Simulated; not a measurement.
# λ, α²F and ρ(T) of HfW2 in the C11b ordering

Aim: how strongly do electrons couple to phonons in HfW2 in the C11b ordering, and what resistivity does that give?

Calculated with an electronic-structure code; DFT PBEsol, scalar-relativistic, plane waves, PAW.

The structure was built from a prototype and need not be the compound's stable phase.

## (1) The structure

It takes space group I4/mmm (No. 139, tetragonal). Conventional cell: a = 3.302 Å, b = 3.302 Å, c = 9.906 Å, α = 90.00°, β = 90.00°, γ = 90.00°. Hf has 8 W at 2.86 Å nearest. Nearest to W lie 4 Hf at 2.86 Å and 4 W at 2.86 Å. Farther neighbours are not listed.

Structure file:

```cif
data_structure
_symmetry_space_group_name_H-M 'P 1'
_symmetry_Int_Tables_number 1
_cell_length_a 3.3020
_cell_length_b 3.3020
_cell_length_c 5.4757
_cell_angle_alpha 72.452
_cell_angle_beta 72.452
_cell_angle_gamma 90.000
_cell_volume 54.00
loop_
_atom_site_label
_atom_site_type_symbol
_atom_site_fract_x
_atom_site_fract_y
_atom_site_fract_z
_atom_site_occupancy
Hf1 Hf 0.00000 0.00000 0.00000 1
W2 W 0.66667 0.66667 0.66667 1
W3 W 0.33333 0.33333 0.33333 1
```

## (2) Rough relaxation

The start is far from rest, so a relaxation with loose thresholds does the first part.

File input.yaml:

```yaml
crystal:
  lattice:
    - [3.30196, 0.0, 0.0]
    - [0.0, 3.30196, 0.0]
    - [1.65098, 1.65098, 4.95293]
  atoms:
    - { symbol: Hf, position: [0.0, 0.0, 0.0] }
    - { symbol: W, position: [0.66666667, 0.66666667, 0.66666667] }
    - { symbol: W, position: [0.33333333, 0.33333333, 0.33333333] }
kpoints:
  mp_grid: { grid: [6, 6, 6] }
hamiltonian:
  xc: pbesol
scf:
  occupations: { method: gaussian, width: 0.1 }
output:
  forces: true
  stress: true
  eigenvalues: true
relax:
  adjacent_minimum: "off"
  f_tol: 0.05
  max_steps: 80
  cell: { stress_tol: 0.5 }
```

Launch:

```console
$ dft run input.yaml --threads 4 --pin off --max-ram 8192MiB --backend cpu --events-out ev --progress --plain --runs-dir out
```

Numbers of over 12 decimals in the logs are rounded to 6 here.

Log:

```text
The last accepted step is kept in <dir> (removed where the run ends without a failure and the disk answers)
Engine: dft, aarch64-unknown-linux-gnu
Pseudopotentials: kind: paw
Pseudopotential: Hf, paw, valence charge 26, recommended cutoff 420 eV (normal), Hf.paw
Pseudopotential: W, paw, valence charge 14, recommended cutoff 420 eV (normal), W.paw
Functional definition: PBEsol
  exchange = pbesol_x
  correlation = pbesol_c
Crystal: 3 atoms, lattice volume = 54.001 Å³
Basis set: ecut = 420 eV, 1093 PW (Γ), exchange–correlation on 48×48×80 points (8 copies of the dense FFT grid, shifted against one another)
Bands: 33, of which v1, the nominal top of the filled ones, is band 27 counted from 1 (26 counted from 0)
Symmetry: 16 space group operations
Space group: I4/mmm (ITA 139), of the structure as read, at distance tolerance 3.8e-5 Å
k-points: 30 of 216
Non-local potential: Hf, projectors of the file, l = 0: 3, l = 1: 2, l = 2: 2, l = 3: 3
Non-local potential: W, projectors of the file, l = 0: 3, l = 1: 2, l = 2: 2, l = 3: 1
PAW form: soft (Blöchl's): semilocal exchange-correlation on the pseudo side does not see the compensation charge
PAW frozen core: Hf, regenerated for the run's functional, and the local potential with it (the file was generated under x = pbe(κ = 0.804, μ = 0.219515), c = pbe(β = 0.066725))
PAW frozen core: W, regenerated for the run's functional, and the local potential with it (the file was generated under x = pbe(κ = 0.804, μ = 0.219515), c = pbe(β = 0.066725))
PAW one-centre angular grid: Hf, 590 points (default); XC on 64 Gauss nodes
PAW one-centre angular grid: W, 590 points (default); XC on 64 Gauss nodes
Initial density: superposition of atomic densities (neutral atoms: chi_scale 0, normalization atom), corrected by the library's trained network
Initial wavefunctions: pseudopotential atomic-orbital guess
Functional: x = pbesol(κ = 0.804, μ = 0.123457), c = pbesol(β = 0.046)
SCF iter   1: F=—  HF=-36110.714450 eV  |F-HF|=—  |Δ(HF+E_count)|=         —  Δρ=7.04e-3  dr2=7.53e-2  ethr=1.77e-3  ⟨swp⟩=4.8  Hψ=3692  notcnv=0
preconditioner: auto → Kerker (q_TF=auto, 2.728 Å⁻¹)  [metal: Δε(μ)=0.018 eV  Ē_g=12.677 eV  σ=0.100 eV  W_gap=0.10  n_scr=24 (ndim 8)  ℏωp=30.3 eV  f_vac=0.000  D(μ)=3.78/eV (n_scr^D=32)]
SCF iter   2: F=—  HF=-36110.706209 eV  |F-HF|=—  |Δ(HF+E_count)|=   8.24e-3  Δρ=4.17e-3  dr2=2.70e-2  ethr=1.40e-4  ⟨swp⟩=1.1  Hψ=1233  notcnv=0  defer=1
SCF iter   3: F=—  HF=-36110.701411 eV  |F-HF|=—  |Δ(HF+E_count)|=   4.80e-3  Δρ=7.80e-4  dr2=3.33e-4  ethr=4.99e-5  ⟨swp⟩=2.1  Hψ=1268  notcnv=0  defer=1
SCF iter   4: F=—  HF=-36110.700957 eV  |F-HF|=—  |Δ(HF+E_count)|=   4.54e-4  Δρ=4.42e-4  dr2=1.21e-4  ethr=6.16e-7  ⟨swp⟩=2.6  Hψ=1741  notcnv=0  defer=1
SCF iter   5: F=—  HF=-36110.700920 eV  |F-HF|=—  |Δ(HF+E_count)|=   3.62e-5  Δρ=7.03e-5  dr2=3.22e-6  ethr=2.25e-7  ⟨swp⟩=2.0  Hψ=1390  notcnv=0  defer=1
SCF iter   6: F=—  HF=-36110.700912 eV  |F-HF|=—  |Δ(HF+E_count)|=   8.73e-6  Δρ=1.55e-5  dr2=8.98e-8  ethr=1.85e-10  ⟨swp⟩=7.6  Hψ=4919  notcnv=0
SCF iter   7: F=-36110.700912 eV  HF=-36110.700912 eV  |F-HF|=2.70e-8  |Δ(HF+E_count)|=   4.16e-8  Δρ=3.45e-6  dr2=4.53e-9  ethr=1.66e-10  ⟨swp⟩=4.1  Hψ=3272  notcnv=0
SCF 1 converged in 7 iterations: F = -36110.700912 eV  dr2 = 4.53e-9
  greatest PAW one-centre occupation: 1.000 electrons in one spin orbital (limit 2), on the W atom at site 2 (counted from 0), in its partial waves of l = 0
relax step   1: F+E_penalty+E_count = -36110.70091172 eV  Δ(F+E_penalty+E_count) = +0.000e0 eV  max|allowed force component| = 2.291e0 eV/Å  Δτ_max = 0.0000 Å  P = -12.361 GPa  Ω = 54.001 Å³  (7 SCF iters, dr2 threshold 1.00e-7 eV, accepted)
Crystal: 3 atoms, lattice volume = 49.569 Å³
Basis set: ecut = 420 eV, 965 PW (Γ), exchange–correlation on 48×48×80 points (8 copies of the dense FFT grid, shifted against one another)
Initial density: handed on by an earlier stage of this run
Initial wavefunctions: those handed on with the density
iter 1 solved again at ethr=4.61e-4 eV; its pass at ethr=3.10e-3 eV (dr2=2.49e-1 eV) is discarded
SCF iter   1: F=—  HF=-36110.828358 eV  |F-HF|=—  |Δ(HF+E_count)|=         —  Δρ=2.31e-2  dr2=2.50e-1  ethr=4.61e-4  ⟨swp⟩=1.0  Hψ=5506  notcnv=0
preconditioner: auto → Kerker (q_TF=auto, 2.768 Å⁻¹)  [metal: Δε(μ)=0.081 eV  Ē_g=13.116 eV  σ=0.100 eV  W_gap=0.40  n_scr=20 (ndim 8)  ℏωp=31.6 eV  f_vac=0.000  D(μ)=2.82/eV (n_scr^D=32)]
SCF iter   2: F=—  HF=-36110.798407 eV  |F-HF|=—  |Δ(HF+E_count)|=   3.00e-2  Δρ=1.34e-2  dr2=9.74e-2  ethr=4.61e-4  ⟨swp⟩=1.0  Hψ=991  notcnv=0
SCF iter   3: F=—  HF=-36110.781264 eV  |F-HF|=—  |Δ(HF+E_count)|=   1.71e-2  Δρ=1.44e-3  dr2=1.34e-3  ethr=1.80e-4  ⟨swp⟩=2.3  Hψ=1341  notcnv=0
SCF iter   4: F=—  HF=-36110.781308 eV  |F-HF|=—  |Δ(HF+E_count)|=   4.45e-5  Δρ=8.50e-4  dr2=2.51e-4  ethr=2.48e-6  ⟨swp⟩=2.0  Hψ=1740  notcnv=0
SCF iter   5: F=—  HF=-36110.780871 eV  |F-HF|=—  |Δ(HF+E_count)|=   4.37e-4  Δρ=2.19e-4  dr2=2.61e-5  ethr=4.65e-7  ⟨swp⟩=2.3  Hψ=1744  notcnv=0
SCF iter   6: F=—  HF=-36110.780865 eV  |F-HF|=—  |Δ(HF+E_count)|=   5.61e-6  Δρ=5.60e-5  dr2=1.77e-6  ethr=4.83e-8  ⟨swp⟩=2.4  Hψ=1489  notcnv=0
SCF iter   7: F=-36110.780865 eV  HF=-36110.780865 eV  |F-HF|=9.64e-8  |Δ(HF+E_count)|=   3.95e-7  Δρ=1.25e-5  dr2=8.03e-8  ethr=5.56e-10  ⟨swp⟩=6.3  Hψ=4188  notcnv=0
SCF 2 converged in 7 iterations: F = -36110.780865 eV  dr2 = 8.03e-8
relax step   2: F+E_penalty+E_count = -36110.78086465 eV  Δ(F+E_penalty+E_count) = -7.995e-2 eV  max|allowed force component| = 3.286e0 eV/Å  Δτ_max = 0.1950 Å  P = +14.790 GPa  Ω = 49.569 Å³  energy of the carried Pulay correction = +1.466e-3 eV  (7 SCF iters, dr2 threshold 3.00e-7 eV, accepted)
Crystal: 3 atoms, lattice volume = 51.610 Å³
Basis set: ecut = 420 eV, 1005 PW (Γ), exchange–correlation on 48×48×80 points (8 copies of the dense FFT grid, shifted against one another)
iter 1 solved again at ethr=3.21e-4 eV; its pass at ethr=3.10e-3 eV (dr2=1.73e-1 eV) is discarded
SCF iter   1: F=—  HF=-36111.131919 eV  |F-HF|=—  |Δ(HF+E_count)|=         —  Δρ=1.60e-2  dr2=1.72e-1  ethr=3.21e-4  ⟨swp⟩=1.0  Hψ=5727  notcnv=0
preconditioner: auto → Kerker (q_TF=auto, 2.749 Å⁻¹)  [metal: Δε(μ)=0.002 eV  Ē_g=13.054 eV  σ=0.100 eV  W_gap=0.01  n_scr=20 (ndim 8)  ℏωp=31.0 eV  f_vac=0.000  D(μ)=4.53/eV (n_scr^D=54)]
SCF iter   2: F=—  HF=-36111.114792 eV  |F-HF|=—  |Δ(HF+E_count)|=   1.71e-2  Δρ=9.27e-3  dr2=5.94e-2  ethr=3.18e-4  ⟨swp⟩=1.0  Hψ=998  notcnv=0
SCF iter   3: F=—  HF=-36111.106385 eV  |F-HF|=—  |Δ(HF+E_count)|=   8.41e-3  Δρ=1.12e-3  dr2=1.05e-3  ethr=1.10e-4  ⟨swp⟩=2.9  Hψ=1629  notcnv=0
SCF iter   4: F=—  HF=-36111.105620 eV  |F-HF|=—  |Δ(HF+E_count)|=   7.65e-4  Δρ=7.29e-4  dr2=2.08e-4  ethr=1.95e-6  ⟨swp⟩=2.0  Hψ=1717  notcnv=0
SCF iter   5: F=—  HF=-36111.105582 eV  |F-HF|=—  |Δ(HF+E_count)|=   3.88e-5  Δρ=1.83e-4  dr2=1.07e-5  ethr=3.85e-7  ⟨swp⟩=2.1  Hψ=1598  notcnv=0  defer=1
SCF iter   6: F=—  HF=-36111.105579 eV  |F-HF|=—  |Δ(HF+E_count)|=   2.64e-6  Δρ=2.75e-5  dr2=5.04e-7  ethr=1.98e-8  ⟨swp⟩=2.0  Hψ=1670  notcnv=0  defer=1
SCF iter   7: F=-36111.105579 eV  HF=-36111.105579 eV  |F-HF|=4.30e-8  |Δ(HF+E_count)|=   3.75e-8  Δρ=7.58e-6  dr2=3.20e-8  ethr=5.56e-10  ⟨swp⟩=6.2  Hψ=4306  notcnv=0
SCF 3 converged in 7 iterations: F = -36111.105579 eV  dr2 = 3.20e-8
relax step   3: F+E_penalty+E_count = -36111.10557878 eV  Δ(F+E_penalty+E_count) = -3.247e-1 eV  max|allowed force component| = 8.837e-1 eV/Å  Δτ_max = 0.1105 Å  P = -2.371 GPa  Ω = 51.610 Å³  energy of the carried Pulay correction = +7.758e-4 eV  (7 SCF iters, dr2 threshold 3.00e-7 eV, accepted)
[...]
relax step   4: F+E_penalty+E_count = -36111.13250615 eV  Δ(F+E_penalty+E_count) = -2.693e-2 eV  max|allowed force component| = 1.419e-2 eV/Å  Δτ_max = 0.0355 Å  P = -2.103 GPa  Ω = 51.951 Å³  energy of the carried Pulay correction = +6.630e-4 eV  (8 SCF iters, dr2 threshold 3.00e-7 eV, accepted)
[...]
relax step   5: F+E_penalty+E_count = -36111.13624879 eV  Δ(F+E_penalty+E_count) = -3.743e-3 eV  max|allowed force component| = 1.405e-2 eV/Å  Δτ_max = 0.0045 Å  P = +0.375 GPa  Ω = 51.323 Å³  energy of the carried Pulay correction = +8.711e-4 eV  (6 SCF iters, dr2 threshold 3.00e-7 eV, accepted)
Initial wavefunctions: pseudopotential atomic-orbital guess (no wavefunctions were taken with the density)
iter 1 solved again at ethr=2.29e-8 eV; its pass at ethr=3.10e-3 eV (dr2=1.24e-5 eV) is discarded
SCF iter   1: F=—  HF=-36111.135412 eV  |F-HF|=—  |Δ(HF+E_count)|=         —  Δρ=1.15e-4  dr2=8.80e-7  ethr=2.29e-8  ⟨swp⟩=3.6  Hψ=6290  notcnv=0
preconditioner: auto → Kerker (q_TF=auto, 2.752 Å⁻¹)  [metal: Δε(μ)=0.022 eV  Ē_g=13.048 eV  σ=0.100 eV  W_gap=0.12  n_scr=20 (ndim 8)  ℏωp=31.1 eV  f_vac=0.000  D(μ)=3.56/eV (n_scr^D=32)]
SCF iter   2: F=—  HF=-36111.135410 eV  |F-HF|=—  |Δ(HF+E_count)|=   1.49e-6  Δρ=6.55e-5  dr2=4.77e-7  ethr=1.63e-9  ⟨swp⟩=2.9  Hψ=1810  notcnv=0
SCF iter   3: F=—  HF=-36111.135410 eV  |F-HF|=—  |Δ(HF+E_count)|=   3.08e-8  Δρ=3.78e-5  dr2=1.19e-7  ethr=8.84e-10  ⟨swp⟩=2.0  Hψ=1333  notcnv=0
SCF iter   4: F=—  HF=-36111.135410 eV  |F-HF|=—  |Δ(HF+E_count)|=   1.99e-8  Δρ=1.10e-5  dr2=1.02e-8  ethr=2.21e-10  ⟨swp⟩=2.9  Hψ=1825  notcnv=0
iter 5 did not close the SCF: its close was put off for the readings that it lacked (scf_convergence_deferred on its scf_iter line)
SCF iter   5: F=-36111.135410 eV  HF=-36111.135410 eV  |F-HF|=3.64e-11  |Δ(HF+E_count)|=   2.96e-9  Δρ=1.97e-6  dr2=3.33e-10  ethr=1.89e-11  ⟨swp⟩=2.0  Hψ=1692  notcnv=0
SCF iter   6: F=-36111.135410 eV  HF=-36111.135410 eV  |F-HF|=0.00e0  |Δ(HF+E_count)|=  6.55e-11  Δρ=2.21e-7  dr2=8.46e-12  ethr=1.00e-12  ⟨swp⟩=2.4  Hψ=3373  notcnv=0
SCF 6 converged in 6 iterations: F = -36111.135410 eV  dr2 = 8.46e-12
relax step   6: F+E_penalty+E_count = -36111.13541037 eV  Δ(F+E_penalty+E_count) = +8.384e-4 eV  max|allowed force component| = 1.418e-2 eV/Å  Δτ_max = 0.0000 Å  P = +0.374 GPa  Ω = 51.323 Å³  stress off target by 4.92e-1 GPa  SCF on the basis re-selected at this cell (its energy is not comparable with the rows above)  (6 SCF iters)
basis re-selected at this cell: Δ(F+E_penalty+E_count) = +8.384e-4 eV, ΔP = -0.001 GPa vs the last step (what re-selecting the basis moved, of the pressure what is left beyond the Pulay correction that the steps carried, after the strain that the cell walked since its last selection, with what the two solves' SCF thresholds leave and, on support functions, any second-order correction that the steps lacked; it is no m [...]
SCF converged after 6 iterations
Free energy (F): -36111.135410 eV
Harris-Foulkes:  -36111.135410 eV  (|F-HF|=0.00e0)
Internal energy: -36111.117593 eV  (E = F + TS)
E sigma→0 (E₀):  -36111.126502 eV
Entropy (-TS):   -0.017817 eV (-5.939 meV/atom)
Fermi energy:    21.872621 eV
--- Per-component energies (eV) ---
  E_band       = -49.020216
  E_kinetic    = 1329.216011
  E_local      = -6348.233295  (includes V_loc(G=0)·N_el)
  E_nonlocal   = -1229.345490
  E_hartree    = 2891.407641
  E_xc         = -829.390948
  E_vxc        = -744.926956  (∫ρ·V_xc dr)
  E_paw        = -23681.246596  (= ΣΔE_a)
  E_vpaw       = 1161.454482  (= ΣTr[D̂ρ^β])
  E_aug_tail   = -0.000116  (compensation charges beyond the density's cutoff)
  E_ewald      = -8245.219477
  E_core_change = 1.694676  (= ΣΔE_core)
  E_smearing   = -0.017817  (= −TS)
  E_closure    = 0.000000  (closes the sum)
  Σ components = -36111.135410   (vs F -36111.135410, Δ=0.00e0)
--- Forces (eV/Å), atoms counted from 1 ---
  atom   1  Hf    -0.00000000    -0.00000000     0.00000000
  atom   2  W     -0.00000000     0.00000000    -0.01417860
  atom   3  W     -0.00000000     0.00000000     0.01417860
  max |Σ_I F_I| component: 1.73e-18 eV/Å
--- Stress (GPa, compression-positive) ---
        0.314668       0.000000       0.000000
        0.000000       0.314668       0.000000
        0.000000       0.000000       0.492417
  P = ⅓ Tr σ = 0.3739 GPa (3.739 kbar)
--- Band table (eV; the first three rows and the last of 30) ---
  k-point 0: bands = [... 23 lower, 19.8036, 21.7938, 21.7938, 21.8526, 23.7576, 23.7576, 25.0228, 25.2506, ... 2 higher]
  k-point 1: bands = [... 23 lower, 20.2505, 21.7869, 21.7869, 21.9164, 23.2707, 23.2707, 24.8236, 25.0084, ... 2 higher]
  k-point 2: bands = [... 23 lower, 21.2511, 21.7869, 21.7869, 22.0609, 22.7002, 22.7002, 23.7759, 25.0901, ... 2 higher]
  k-point 29: bands = [... 23 lower, 20.0492, 20.0601, 20.6348, 22.4456, 23.3231, 24.9693, 25.3587, 25.6741, ... 2 higher]
--- Relaxed structure (5 steps of the walk, 5 accepted, 1 SCFs on fresh bases) ---
  F+E_penalty+E_count = -36111.13541037 eV   max|allowed force component| = 1.418e-2 eV/Å   (the final SCF, on the basis selected at the relaxed cell)
  cell:  # Å, volume = 51.3231 Å³
    - [3.202202, 0, 0.0]
    - [0, 3.202202, 0.0]
    - [1.601101, 1.601101, 5.005130]
  atoms:
    - { symbol: Hf, position: [-4.669891629067523e-19, -4.669891629067528e-19, 9.339783258135052e-19] }
    - { symbol: W, position: [0.678317, 0.678317, 0.643365] }
    - { symbol: W, position: [0.321683, 0.321683, 0.356635] }
```

Wall time 6.8 s (4 threads of Arm Neoverse V1, shared host); peak memory 0.4 GiB; 24 s of CPU time.

Step by step:

```tsv
step	energy less that of the first step (eV)	largest force component (eV/Å)	pressure (GPa)	volume (Å³)
1	0.0000	2.2907	-12.36	54.00
2	-0.0800	3.2861	14.79	49.57
3	-0.4047	0.8837	-2.37	51.61
4	-0.4316	0.0142	-2.10	51.95
5	-0.4353	0.0140	0.37	51.32
6*	-0.4345	0.0142	0.37	51.32
```

Relaxation steps marked * repeat the geometry before them on a plane-wave basis chosen anew for their cell, so energy and pressure can jump there.

The run keeps the 16 symmetry operations that it works with, so distortions that break them were not tested.

```tsv
conventional cell, symmetrised	before	after	change
a (Å)	3.302	3.202	-3.0 %
b (Å)	3.302	3.202	-3.0 %
c (Å)	9.906	10.010	+1.1 %
volume (Å³/atom)	18.00	17.11	-5.0 %
```

The atoms that moved most (Å, as changes of fractional coordinates times the final cell):

```tsv
atom	dx	dy	dz	length
W2	0.000	0.000	-0.117	0.117
W3	0.000	0.000	0.117	0.117
```

Final coordinates:

```xyz
3
Lattice="3.2022 0.0000 0.0000 0.0000 3.2022 0.0000 1.6011 1.6011 5.0051" Properties=species:S:1:pos:R:3 pbc="T T T"
Hf    0.0000    0.0000    0.0000
W     3.2022    3.2022    3.2201
W     1.6011    1.6011    1.7850
```

This step gave:

| Property | Result |
| --- | --- |
| pressure | 0.3739 GPa |
| volume per atom | 17.11 Å³ |
| metallic on mesh | yes |
| gap on the k-mesh | 0 eV |

The largest force is now 0.014 eV/Å and the largest stress component 0.49 GPa.

## (3) Relaxation

The structure is brought to rest under this functional.

input.yaml, the sections that differ from step 2:

```yaml
crystal:
  lattice:
    - [3.2022021252, 0.0, 0.0]
    - [0.0, 3.2022021252, 0.0]
    - [1.6011010626, 1.6011010626, 5.0051297155]
  atoms:
    - { symbol: Hf, position: [0.0, 0.0, 0.0] }
    - { symbol: W, position: [0.6783173922, 0.6783173922, 0.6433652156] }
    - { symbol: W, position: [0.3216826078, 0.3216826078, 0.3566347844] }
kpoints:
  mp_grid: { grid: [10, 10, 10] }
relax:
  adjacent_minimum: "off"
  f_tol: 0.005
  max_steps: 80
  cell: { stress_tol: 0.05 }
# hamiltonian, scf, output: as in step 2
```

Log:

```text
[the first part of the log is left out]
  E_paw        = -23681.279947  (= ΣΔE_a)
  E_vpaw       = 1161.371096  (= ΣTr[D̂ρ^β])
  E_aug_tail   = -0.000118  (compensation charges beyond the density's cutoff)
  E_ewald      = -8244.521875
  E_core_change = 1.694676  (= ΣΔE_core)
  E_smearing   = -0.015266  (= −TS)
  E_closure    = 0.000000  (closes the sum)
  Σ components = -36111.153975   (vs F -36111.153975, Δ=0.00e0)
--- Forces (eV/Å), atoms counted from 1 ---
  atom   1  Hf    -0.00000000    -0.00000000     0.00000000
[...]
-0.000000      -0.008871       0.000000
       -0.000000       0.000000      -0.010346
  P = ⅓ Tr σ = -0.0094 GPa (-0.094 kbar)
--- Band table (eV; the first three rows and the last of 102) ---
[...]
--- Relaxed structure (3 steps of the walk, 2 accepted, 1 SCFs on fresh bases) ---
[...]
cell:  # Å, volume = 51.3431 Å³
    - [3.207663, 0, 0]
    - [0, 3.207663, 0]
    - [1.603831, 1.603831, 4.990048]
  atoms:
    - { symbol: Hf, position: [0, 0, 0.0] }
    - { symbol: W, position: [0.678259, 0.678259, 0.643482] }
    - { symbol: W, position: [0.321741, 0.321741, 0.356518] }
```

It took 12 s on 4 threads; peak memory 0.48 GiB; 48 s of CPU time.

Relaxation path:

```tsv
step	energy less that of the first step (eV)	largest force component (eV/Å)	pressure (GPa)	volume (Å³)
1	0.0000	0.0090	0.10	51.32
2	0.0010	0.0230	-0.17	51.39
3	-0.0004	0.0027	-0.01	51.34
4	-0.0004	0.0027	-0.01	51.34
```

The log counts 1 steps on a newly chosen plane-wave basis, not all of them marked here; energy and pressure can jump at such steps. Relaxation step 2 was tried and not accepted.

```tsv
conventional cell, symmetrised	before	after	change
a (Å)	3.202	3.208	+0.2 %
b (Å)	3.202	3.208	+0.2 %
c (Å)	10.010	9.980	-0.3 %
volume (Å³/atom)	17.11	17.11	+0.0 %
```

Final coordinates:

```
Hf W
1.0
     3.20766    0.00000    0.00000
     0.00000    3.20766    0.00000
     1.60383    1.60383    4.99005
Hf W
1 2
Direct
  0.00000 0.00000 0.00000
  0.67826 0.67826 0.64348
  0.32174 0.32174 0.35652
```

This step gave:

- pressure: -0.009363 GPa

The largest force is now 0.0027 eV/Å and the largest stress component 0.010 GPa.

## (4) Tight relaxation

Phonons are second derivatives about the minimum, so the remaining forces must be small: the thresholds are tightened.

input.yaml, the sections that differ from step 3:

```yaml
crystal:
  lattice:
    - [3.2076628657, 0.0, 0.0]
    - [0.0, 3.2076628657, 0.0]
    - [1.6038314328, 1.6038314328, 4.9900482773]
  atoms:
    - { symbol: Hf, position: [0.0, 0.0, 0.0] }
    - { symbol: W, position: [0.6782591509, 0.6782591509, 0.6434816983] }
    - { symbol: W, position: [0.3217408491, 0.3217408491, 0.3565183017] }
scf:
  occupations: { method: methfessel_paxton, width: 0.2 }
relax:
  adjacent_minimum: "off"
  f_tol: 0.001
  max_steps: 60
  cell: { stress_tol: 0.01 }
# kpoints, hamiltonian, output: as in step 3
```

Log:

```text
[the first part of the log is left out]
  E_paw        = -23681.277070  (= ΣΔE_a)
  E_vpaw       = 1161.377273  (= ΣTr[D̂ρ^β])
  E_aug_tail   = -0.000118  (compensation charges beyond the density's cutoff)
  E_ewald      = -8244.521374
  E_core_change = 1.694676  (= ΣΔE_core)
  E_smearing   = -0.003408  (= −TS)
  E_closure    = -0.000000  (closes the sum)
  Σ components = -36111.148383   (vs F -36111.148383, Δ=0.00e0)
--- Forces (eV/Å), atoms counted from 1 ---
  atom   1  Hf     0.00000000     0.00000000     0.00000000
[...]
0.000000       0.000000      -0.004645
  P = ⅓ Tr σ = 0.0010 GPa (0.010 kbar)
--- Band table (eV; the first three rows and the last of 102) ---
[...]
--- Relaxed structure (3 steps of the walk, 2 accepted, 1 SCFs on fresh bases) ---
[...]
cell:  # Å, volume = 51.3450 Å³
    - [3.207627, 0, 1.6070085498446216e-11]
    - [0, 3.207627, 1.6070085493488137e-11]
    - [1.603813, 1.603813, 4.990348]
  atoms:
    - { symbol: Hf, position: [0, 0, 0] }
    - { symbol: W, position: [0.678296, 0.678296, 0.643409] }
    - { symbol: W, position: [0.321704, 0.321704, 0.356591] }
```

Wall time 12 s (4 threads); peak memory 0.48 GiB.

Little changed from the start: no atom moved by 0.005 Å and no cell edge by 0.1 %.

Numbers from this step:

```
pressure        : 9.98e-4 GPa
volume per atom : 17.12 Å³
```

The largest force is now 7.4e-5 eV/Å and the largest stress component 0.0046 GPa, small enough for phonons.

[end of part 1 of 4]

[Logs are printed without paths, hosts, clocks, repeated set-up lines and the standing remarks that a program may print on its own settings, such as how far it seeks lower states.]

[Hosts, paths, dates, database ids (printed as entryN), source tags and the programs' standing remarks are cut or masked in the printed files.]
